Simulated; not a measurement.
# Simulated STM of 1T-GeClBr, 3 layers, AA

What would an STM show on 1T-GeClBr, 3 layers, AA at several biases?

Main program and level: unnamed code; plane-wave DFT, r2SCAN-D4, built-in PAW, in the first sound run; inputs show where later runs differ.

## 1. Set-up

The cell holds 9 atoms: 3 Br, 3 Ge and 3 Cl. Its edges and angles: a = 3.164 Å, b = 3.164 Å, c = 59.753 Å, α = 90.0°, β = 90.0°, γ = 120.0°. Vacuum lies along c.

## 2. Relaxing the slab

The starting cell is a guess, so the in-plane lattice and the atoms are relaxed first, with the slab cut off from its images along the normal.

Input file input.yaml:

```yaml
crystal:
  lattice:
    - [3.16364, 0.0, 0.0]
    - [-1.58182, 2.7397926084, 0.0]
    - [0.0, 0.0, 59.7534816944]
  atoms:
    - { symbol: Br, position: [0.6666666667, 0.3333333333, 0.3798941812] }
    - { symbol: Ge, position: [0.0, 0.0, 0.4049045131] }
    - { symbol: Cl, position: [0.3333333333, 0.6666666667, 0.4248203314] }
    - { symbol: Br, position: [0.6666666667, 0.3333333333, 0.4775369248] }
    - { symbol: Ge, position: [0.0, 0.0, 0.5025472567] }
    - { symbol: Cl, position: [0.3333333333, 0.6666666667, 0.5224630752] }
    - { symbol: Br, position: [0.6666666667, 0.3333333333, 0.5751796686] }
    - { symbol: Ge, position: [0.0, 0.0, 0.6001900005] }
    - { symbol: Cl, position: [0.3333333333, 0.6666666667, 0.6201058188] }
  periodic: [true, true, false]
kpoints:
  mp_grid: { grid: [10, 10, 1] }
hamiltonian:
  xc: r2scan
  dispersion: d4
scf:
  occupations: { method: fermi_dirac, width: 0.05 }
  convergence: { dr2_threshold: 1.0e-09 }
relax:
  f_tol: 0.015
  max_steps: 90
  cell: {}
output:
  write_potential: true
  write_density: true
  volumetric_format: npy
```

Run with:

```console
> dft run input.yaml --threads 4 --pin off --max-ram 12288MiB --backend cpu --events-out ev --progress --plain --runs-dir out
```

Numbers of over 12 decimals in the logs are rounded to 6 here.

The log of the run:

```text
Warning: relax.cell: scf.convergence.dr2_threshold = 1e-9 eV is looser than the 1.51747097099e-10 eV advised for a relaxation that steers and ends on the stress (1e-10 eV for each atom of the cell: 9, times the square of relax.cell.stress_2d_tol = 0.05 N/m over 24.4 Å (the atoms' height at the walk's start and 5 Å past either face), 2.053e-2 GPa, over a crystal's default 0.05). What an SCF threshold leaves in a stress goes as its square root, and in the free energy as the threshold itself, and one threshold admits the most on a small cell: [figures from the program's tests cut] Set scf.convergence.dr2_threshold to 1.51747097099e-10 eV or tighter. [rest of the remark cut]
Engine: dft, aarch64-unknown-linux-gnu
Pseudopotentials: kind: paw
Pseudopotential: Br, paw, valence charge 7, recommended cutoff 500 eV (meta_gga), Br.paw
Pseudopotential: Ge, paw, valence charge 14, recommended cutoff 500 eV (meta_gga), Ge.paw
Pseudopotential: Cl, paw, valence charge 7, recommended cutoff 500 eV (meta_gga), Cl.paw
Functional definition: r2SCAN
  parameter k0 = 0.174
  parameter k1 = 0.065
  parameter a1 = 4.9479
  exchange = r2scan_x(k0 = k0, k1 = k1, a1 = a1)
  correlation = r2scan_c
Crystal: 9 atoms, lattice volume = 517.926 Å³
Basis set: ecut = 500 eV, 13057 PW (Γ), exchange–correlation on 96×96×1800 points (64 copies of the dense FFT grid, shifted against one another)
Bands: 51, of which v1, the nominal top of the filled ones, is band 42 counted from 1 (41 counted from 0)
Symmetry: 6 space group operations
Space group: P3m1 (ITA 156), of the structure as read, at distance tolerance 8.0e-5 Å
k-points: 14 of 100 (time reversal used)
Non-local potential: Br, projectors of the file, l = 0: 2, l = 1: 2, l = 2: 2
Non-local potential: Ge, projectors of the file, l = 0: 2, l = 1: 2, l = 2: 3, l = 3: 1
Non-local potential: Cl, projectors of the file, l = 0: 2, l = 1: 2, l = 2: 2
PAW form: soft (Blöchl's): semilocal exchange-correlation on the pseudo side does not see the compensation charge
PAW frozen core: Br, regenerated for the run's functional (the file was generated under x = pbe(κ = 0.804, μ = 0.219515), c = pbe(β = 0.066725))
PAW frozen core: Ge, regenerated for the run's functional (the file was generated under x = pbe(κ = 0.804, μ = 0.219515), c = pbe(β = 0.066725))
PAW frozen core: Cl, regenerated for the run's functional (the file was generated under x = pbe(κ = 0.804, μ = 0.219515), c = pbe(β = 0.066725))
PAW one-centre angular grid: Br, 302 points (default); XC on 160 Gauss nodes
PAW one-centre angular grid: Ge, 590 points (default); XC on 160 Gauss nodes
PAW one-centre angular grid: Cl, 302 points (default); XC on 160 Gauss nodes
Initial density: superposition of atomic densities (neutral atoms: chi_scale 0, normalization atom), corrected by the library's trained network
Initial wavefunctions: pseudopotential atomic-orbital guess
Functional: x = r2scan, c = r2scan; τ floored in thin density (d = 2e-4 eV/Å³)
SCF iter   1: F=—  HF=-24528.339224 eV  |F-HF|=—  |Δ(HF+E_count)|=         —  Δρ=4.24e-3  dr2=2.97e-1  dr2_τ=1.20e-1  ethr=1.77e-3  ⟨swp⟩=18.2  Hψ=5960  notcnv=0  defer=4
preconditioner: auto → LDOS  [insulator: Δε(μ)=0.279 eV  Ē_g=11.538 eV  σ=0.050 eV  W_gap=0.88  n_scr=38 (ndim 8)  ℏωp=11.2 eV  f_vac=0.700  D(μ)=0.22/eV (n_scr^D=4)  ε∞_Penn≈1.9  β→1.0]
SCF iter   2: F=—  HF=-24528.871207 eV  |F-HF|=—  |Δ(HF+E_count)|=   5.32e-1  Δρ=5.92e-3  dr2=9.32e-1  dr2_τ=8.18e-3  ethr=3.53e-4  ⟨swp⟩=5.4  Hψ=1923  notcnv=0  defer=29  recentre
preconditioner: auto → Resta (q_TF=auto, 2.015 Å⁻¹)  ε∞=1.9  [insulator: Δε(μ)=0.670 eV  Ē_g=11.994 eV  σ=0.050 eV  W_gap=1.00  n_scr=38 (ndim 8)  ℏωp=11.3 eV  f_vac=0.700  D(μ)=0.01/eV (n_scr^D=0)  ε∞_Penn≈1.9  vacuum switching on, ρ_ref=1.0e-2 e/Å³  β→0.5]
SCF iter   3: F=—  HF=-24528.693162 eV  |F-HF|=—  |Δ(HF+E_count)|=   1.78e-1  Δρ=1.96e-3  dr2=4.45e-2  dr2_τ=7.35e-4  ethr=3.53e-4  ⟨swp⟩=5.1  Hψ=1816  notcnv=0  defer=29
SCF iter   4: F=—  HF=-24528.693393 eV  |F-HF|=—  |Δ(HF+E_count)|=   2.31e-4  Δρ=1.22e-3  dr2=2.44e-2  dr2_τ=3.85e-4  ethr=5.30e-5  ⟨swp⟩=3.7  Hψ=1486  notcnv=0  defer=23
SCF iter   5: F=—  HF=-24528.693643 eV  |F-HF|=—  |Δ(HF+E_count)|=   2.50e-4  Δρ=4.44e-4  dr2=7.94e-4  dr2_τ=7.73e-5  ethr=2.91e-5  ⟨swp⟩=3.3  Hψ=1020  notcnv=0  defer=23
SCF iter   6: F=—  HF=-24528.694356 eV  |F-HF|=—  |Δ(HF+E_count)|=   7.13e-4  Δρ=1.88e-4  dr2=1.97e-4  dr2_τ=7.99e-6  ethr=9.45e-7  ⟨swp⟩=3.6  Hψ=1689  notcnv=0  defer=20
SCF iter   7: F=—  HF=-24528.694371 eV  |F-HF|=—  |Δ(HF+E_count)|=   1.48e-5  Δρ=7.74e-5  dr2=1.60e-4  dr2_τ=1.88e-6  ethr=2.35e-7  ⟨swp⟩=3.1  Hψ=1421  notcnv=0  defer=20
SCF iter   8: F=—  HF=-24528.694369 eV  |F-HF|=—  |Δ(HF+E_count)|=   2.27e-6  Δρ=3.11e-5  dr2=2.45e-5  dr2_τ=6.15e-7  ethr=1.91e-7  ⟨swp⟩=2.6  Hψ=960  notcnv=0  defer=20
SCF iter   9: F=—  HF=-24528.694370 eV  |F-HF|=—  |Δ(HF+E_count)|=   1.35e-6  Δρ=2.29e-5  dr2=1.67e-5  dr2_τ=2.46e-7  ethr=2.92e-8  ⟨swp⟩=3.1  Hψ=1163  notcnv=0  defer=20
SCF iter  10: F=—  HF=-24528.694366 eV  |F-HF|=—  |Δ(HF+E_count)|=   3.71e-6  Δρ=1.09e-5  dr2=2.08e-6  dr2_τ=1.95e-8  ethr=1.99e-8  ⟨swp⟩=2.3  Hψ=805  notcnv=0  defer=20
SCF iter  11: F=—  HF=-24528.694258 eV  |F-HF|=—  |Δ(HF+E_count)|=   1.08e-4  Δρ=2.97e-6  dr2=5.04e-8  dr2_τ=4.60e-9  ethr=2.48e-9  ⟨swp⟩=2.9  Hψ=1385  notcnv=0  defer=20
SCF iter  12: F=—  HF=-24528.694258 eV  |F-HF|=—  |Δ(HF+E_count)|=   6.94e-9  Δρ=1.11e-6  dr2=5.99e-9  dr2_τ=3.52e-10  ethr=6.00e-11  ⟨swp⟩=3.5  Hψ=1733  notcnv=0  defer=20
SCF iter  13: F=—  HF=-24528.694258 eV  |F-HF|=—  |Δ(HF+E_count)|=   8.96e-9  Δρ=3.58e-7  dr2=1.74e-9  dr2_τ=4.98e-11  ethr=7.13e-12  ⟨swp⟩=3.1  Hψ=1591  notcnv=0  defer=20
SCF iter  14: F=-24528.694258 eV  HF=-24528.694258 eV  |F-HF|=3.53e-10  |Δ(HF+E_count)|=  6.18e-10  Δρ=1.34e-7  dr2=5.14e-10  dr2_τ=8.08e-12  ethr=1.19e-12  ⟨swp⟩=12.9  Hψ=6195  notcnv=0
SCF 1 converged in 14 iterations: F = -24528.694258 eV  dr2 = 5.14e-10
  greatest PAW one-centre occupation: 0.999 electrons in one spin orbital (limit 2), on the Ge atom at site 7 (counted from 0), in its partial waves of l = 2
relax step   1: F+E_penalty+E_count = -24528.69425786 eV  Δ(F+E_penalty+E_count) = +0.000e0 eV  max|allowed force component| = 6.913e0 eV/Å  Δτ_max = 0.0000 Å  P = +129.444 N/m  Ω = 517.926 Å³  fix = [c, alpha, beta]  reactions: c +0.000 N/m  (14 SCF iters, accepted)
Crystal: 9 atoms, lattice volume = 569.542 Å³
Basis set: ecut = 500 eV, 14269 PW (Γ), exchange–correlation on 96×96×1800 points (64 copies of the dense FFT grid, shifted against one another)
[...]
relax step   7: F+E_penalty+E_count = -24544.56926407 eV  Δ(F+E_penalty+E_count) = -1.211e-2 eV  max|allowed force component| = 5.616e-2 eV/Å  Δτ_max = 0.0173 Å  P = +0.135 N/m  Ω = 796.651 Å³  energy of the carried Pulay correction = -1.737e-2 eV  fix = [c, alpha, beta]  reactions: c +0.000 N/m  (11 SCF iters, accepted)
relax step   8: F+E_penalty+E_count = -24544.57001616 eV  Δ(F+E_penalty+E_count) = -7.521e-4 eV  max|allowed force component| = 3.475e-3 eV/Å  Δτ_max = 0.0225 Å  P = +0.010 N/m  Ω = 797.191 Å³  energy of the carried Pulay correction = -1.739e-2 eV  fix = [c, alpha, beta]  reactions: c +0.000 N/m  (11 SCF iters, accepted)
relax step   9: F+E_penalty+E_count = -24544.57019094 eV  Δ(F+E_penalty+E_count) = -1.748e-4 eV  max|allowed force component| = 2.438e-3 eV/Å  Δτ_max = 0.0241 Å  P = -0.015 N/m  Ω = 797.069 Å³  energy of the carried Pulay correction = -1.739e-2 eV  fix = [c, alpha, beta]  reactions: c -0.000 N/m  (10 SCF iters, accepted)
relax step  10: F+E_penalty+E_count = -24544.61720677 eV  Δ(F+E_penalty+E_count) = -4.702e-2 eV  max|allowed force component| = 1.910e-3 eV/Å  Δτ_max = 0.0000 Å  P = +0.786 N/m  Ω = 797.069 Å³  fix = [c, alpha, beta]  reactions: c +0.000 N/m  stress off target by 7.86e-1 N/m on what of the cell is left free  SCF on the basis re-selected at this cell (its energy is not comparable with the rows above)  (10 SCF iters)
relax step  11: F+E_penalty+E_count = -24544.62197158 eV  Δ(F+E_penalty+E_count) = -4.765e-3 eV  max|allowed force component| = 2.072e-2 eV/Å  Δτ_max = 0.0398 Å  P = +0.216 N/m  Ω = 808.114 Å³  energy of the carried Pulay correction = -5.401e-4 eV  fix = [c, alpha, beta]  reactions: c +0.000 N/m  (10 SCF iters, accepted)
relax step  12: F+E_penalty+E_count = -24544.62217189 eV  Δ(F+E_penalty+E_count) = -2.003e-4 eV  max|allowed force component| = 3.116e-3 eV/Å  Δτ_max = 0.0059 Å  P = -0.034 N/m  Ω = 811.134 Å³  energy of the carried Pulay correction = -6.875e-4 eV  fix = [c, alpha, beta]  reactions: c -0.000 N/m  (9 SCF iters, accepted)
iter 1 solved again at ethr=2.80e-7 eV; its pass at ethr=3.10e-3 eV (dr2=2.35e-4 eV) is discarded
SCF iter   1: F=—  HF=-24544.621988 eV  |F-HF|=—  |Δ(HF+E_count)|=         —  Δρ=3.22e-5  dr2=2.34e-7  dr2_τ=4.14e-7  ethr=2.80e-7  ⟨swp⟩=5.1  Hψ=6663  notcnv=0
preconditioner: auto → Resta (q_TF=auto, 1.870 Å⁻¹)  ε∞=1.9  [insulator: Δε(μ)=2.326 eV  Ē_g=9.917 eV  σ=0.050 eV  W_gap=1.00  n_scr=76 (ndim 8)  ℏωp=9.6 eV  f_vac=0.686  D(μ)=0.00/eV (n_scr^D=0)  ε∞_Penn≈1.9  vacuum switching on, ρ_ref=7.1e-3 e/Å³]
SCF iter   2: F=—  HF=-24544.622614 eV  |F-HF|=—  |Δ(HF+E_count)|=   6.25e-4  Δρ=1.64e-5  dr2=9.39e-8  dr2_τ=1.55e-6  ethr=2.78e-10  ⟨swp⟩=5.5  Hψ=2579  notcnv=0
SCF iter   3: F=—  HF=-24544.622838 eV  |F-HF|=—  |Δ(HF+E_count)|=   2.24e-4  Δρ=4.87e-6  dr2=3.59e-8  dr2_τ=5.95e-8  ethr=1.12e-10  ⟨swp⟩=3.4  Hψ=1562  notcnv=0
SCF iter   4: F=—  HF=-24544.622872 eV  |F-HF|=—  |Δ(HF+E_count)|=   3.46e-5  Δρ=1.13e-6  dr2=1.45e-8  dr2_τ=2.87e-9  ethr=4.27e-11  ⟨swp⟩=3.6  Hψ=1473  notcnv=0
SCF iter   5: F=—  HF=-24544.622876 eV  |F-HF|=—  |Δ(HF+E_count)|=   3.94e-6  Δρ=3.46e-7  dr2=2.22e-9  dr2_τ=1.31e-10  ethr=1.72e-11  ⟨swp⟩=3.3  Hψ=1354  notcnv=0
SCF iter   6: F=-24544.622876 eV  HF=-24544.622876 eV  |F-HF|=9.23e-9  |Δ(HF+E_count)|=   7.59e-8  Δρ=1.38e-7  dr2=2.77e-10  dr2_τ=1.94e-11  ethr=1.19e-12  ⟨swp⟩=12.9  Hψ=5245  notcnv=0
SCF 13 converged in 6 iterations: F = -24544.622876 eV  dr2 = 2.77e-10
relax step  13: F+E_penalty+E_count = -24544.62287636 eV  Δ(F+E_penalty+E_count) = -7.045e-4 eV  max|allowed force component| = 3.083e-3 eV/Å  Δτ_max = 0.0000 Å  P = -0.032 N/m  Ω = 811.134 Å³  fix = [c, alpha, beta]  reactions: c -0.000 N/m  stress off target by 3.19e-2 N/m on what of the cell is left free  SCF on the basis re-selected at this cell (its energy is not comparable with the rows above)  (6 SCF iters)
basis re-selected at this cell: Δ(F+E_penalty+E_count) = -7.045e-4 eV, ΔP = +0.002 N/m vs the last step (what re-selecting the basis moved, of the pressure what is left beyond the Pulay correction that the steps carried, after the strain that the cell walked since its last selection, with what the two solves' SCF thresholds leave and, on support functions, any second-order correction that the steps lacked; it is no m [...]
WARN: The output density's exchange-correlation potential varies sharply where the density is thin. Do not read a vacuum level from v_tot or v_xc, or from such a field of the output density. On a cell that repeats whose density bears no net charge and no dipole along the vacuum's axis use v_es (v_loc + v_h of the components); under efield.dipole_correction with no amplitude use v_es + v_field, which holds any externa [...]
SCF converged after 6 iterations
Free energy (F): -24544.622876 eV
Harris-Foulkes:  -24544.622876 eV  (|F-HF|=9.23e-9)
Internal energy: -24544.622876 eV  (E = F + TS)
E sigma→0 (E₀):  -24544.622876 eV
Fermi energy:    -5.505588 eV
--- Per-component energies (eV) ---
  E_band       = -1619.641972
  E_kinetic    = 1202.012634
  E_local      = -431111.500937  (includes V_loc(G=0)·N_el)
  E_nonlocal   = 1531.692905
  E_hartree    = 214298.878079
  E_xc         = -1265.897802
  E_vxc        = -944.045457  (∫ρ·V_xc dr)
  E_paw        = -14886.542075  (= ΣΔE_a)
  E_vpaw       = -946.243277  (= ΣTr[D̂ρ^β])
  E_aug_tail   = 0.000153  (compensation charges beyond the density's cutoff)
  E_vtau       = 50.680942  (kinetic-family band-sum trace: ∫τ·v_τ [+ j·A + Jᵃ·Aᵃ] dr)
  E_ewald      = 205691.595531
  E_disp       = -0.720265  (pairwise vdW)
  E_core_change = -4.141099  (= ΣΔE_core)
  E_smearing   = -0.000000  (= −TS)
  E_closure    = -0.000000  (closes the sum)
  Σ components = -24544.622876   (vs F -24544.622876, Δ=0.00e0)
--- Forces (eV/Å), atoms counted from 1 ---
  atom   1  Br    -0.00000000     0.00000000     0.00273434
  atom   2  Ge    -0.00000000     0.00000000     0.00052985
  atom   3  Cl     0.00000000     0.00000000    -0.00178898
  atom   4  Br     0.00000000     0.00000000     0.00225855
  atom   5  Ge     0.00000000     0.00000000     0.00044552
  atom   6  Cl    -0.00000000    -0.00000000    -0.00254230
  atom   7  Br     0.00000000     0.00000000     0.00170455
  atom   8  Ge    -0.00000000     0.00000000    -0.00026278
  atom   9  Cl     0.00000000     0.00000000    -0.00308345
  max |Σ_I F_I| component: 4.69e-6 eV/Å
--- 2D stress c σ (N/m, compression-positive) ---
       -0.031933       0.000000       0.000000
        0.000000      -0.031933       0.000000
        0.000000       0.000000      -0.000000
  P = ½ c Tr σ = -0.0319 N/m
--- Band table (eV; the first three rows and the last of 14) ---
  k-point 0: bands = [... 38 lower, -7.9897, -7.9168, -7.4278, -7.0226, -4.4289, -4.1223, -3.8218, -3.2306, ... 5 higher]
  k-point 1: bands = [... 38 lower, -8.0134, -7.5582, -7.2072, -6.8929, -4.1163, -3.8232, -3.5223, -3.2691, ... 5 higher]
  k-point 2: bands = [... 38 lower, -8.0845, -7.3764, -7.0789, -6.7746, -3.7952, -3.4746, -3.1591, -2.9510, ... 5 higher]
  k-point 13: bands = [... 38 lower, -8.3885, -7.3877, -7.0807, -6.7544, -2.7787, -2.5640, -2.4072, -2.2347, ... 5 higher]
--- Relaxed structure (11 steps of the walk, 11 accepted, 2 SCFs on fresh bases) ---
  F+E_penalty+E_count = -24544.62287636 eV   max|allowed force component| = 3.083e-3 eV/Å   (the final SCF, on the basis selected at the relaxed cell)
  cell:  # Å, volume = 811.1336 Å³
    - [3.959126, 0, 0]
    - [-1.979563, 3.428703, 0]
    - [0, 0, 59.7534816944]
  atoms:
    - { symbol: Br, position: [0.666667, 0.333333, 0.370762] }
    - { symbol: Ge, position: [0, 0, 0.398452] }
    - { symbol: Cl, position: [0.333333, 0.666667, 0.422608] }
    - { symbol: Br, position: [0.666667, 0.333333, 0.474324] }
    - { symbol: Ge, position: [0, 0, 0.502011] }
    - { symbol: Cl, position: [0.333333, 0.666667, 0.526200] }
    - { symbol: Br, position: [0.666667, 0.333333, 0.577923] }
    - { symbol: Ge, position: [0, 0, 0.605585] }
    - { symbol: Cl, position: [0.333333, 0.666667, 0.629777] }
```

The job ended after 7.4 min (4 threads of Arm Neoverse V1, shared host; peak memory 2.9 GiB).

Step by step:

| step | energy less that of the first step (eV) | largest force component (eV/Å) | volume (Å³) |
| --- | --- | --- | --- |
| 1 | 0.0000 | 6.9131 | 517.93 |
| 2 | -9.4570 | 3.8376 | 569.54 |
| 3 | -13.4340 | 1.4969 | 622.56 |
| 4 | -14.9697 | 0.5707 | 679.09 |
| 5 | -15.6730 | 0.1475 | 738.02 |
| 6 | -15.8629 | 0.1167 | 783.44 |
| 7 | -15.8750 | 0.0562 | 796.65 |
| 8 | -15.8758 | 0.0035 | 797.19 |
| 9 | -15.8759 | 0.0024 | 797.07 |
| 10* | -15.9229 | 0.0019 | 797.07 |
| 11 | -15.9277 | 0.0207 | 808.11 |
| 12 | -15.9279 | 0.0031 | 811.13 |
| 13* | -15.9286 | 0.0031 | 811.13 |

Relaxation steps marked * repeat the geometry before them on a plane-wave basis chosen anew for their cell, so energy and pressure can jump there.

Forces are held to the 6 operations that the run works with; a distortion that breaks them can't arise in this run.

| cell as run | before | after | change |
| --- | --- | --- | --- |
| a (Å) | 3.164 | 3.959 | +25.1 % |
| b (Å) | 3.164 | 3.959 | +25.1 % |

The atoms that moved most (Å, along periodic axes as changes of fractional coordinates times the final cell, across vacuum about the mean position):

| atom | dx | dy | dz | length |
| --- | --- | --- | --- | --- |
| Cl9 | 0.000 | 0.000 | 0.578 | 0.578 |
| Br1 | 0.000 | 0.000 | -0.546 | 0.546 |
| Ge2 | 0.000 | 0.000 | -0.386 | 0.386 |
| Ge8 | 0.000 | 0.000 | 0.322 | 0.322 |
| Cl6 | 0.000 | 0.000 | 0.223 | 0.223 |
| Br4 | 0.000 | 0.000 | -0.192 | 0.192 |
| Br7 | 0.000 | 0.000 | 0.164 | 0.164 |
| Cl3 | 0.000 | 0.000 | -0.132 | 0.132 |

Numbers from this step:

- gap on the k-mesh: 2.326 eV

The lattice constant a goes from 3.164 to 3.959 Å.

(Part 1 of 4 ends here.)

[Logs are printed without paths, hosts, clocks, repeated set-up lines and the standing remarks that a program may print on its own settings, such as how far it seeks lower states.]

[Hosts, paths, dates, database ids (printed as entryN), source tags and the programs' standing remarks are cut or masked in the printed files.]
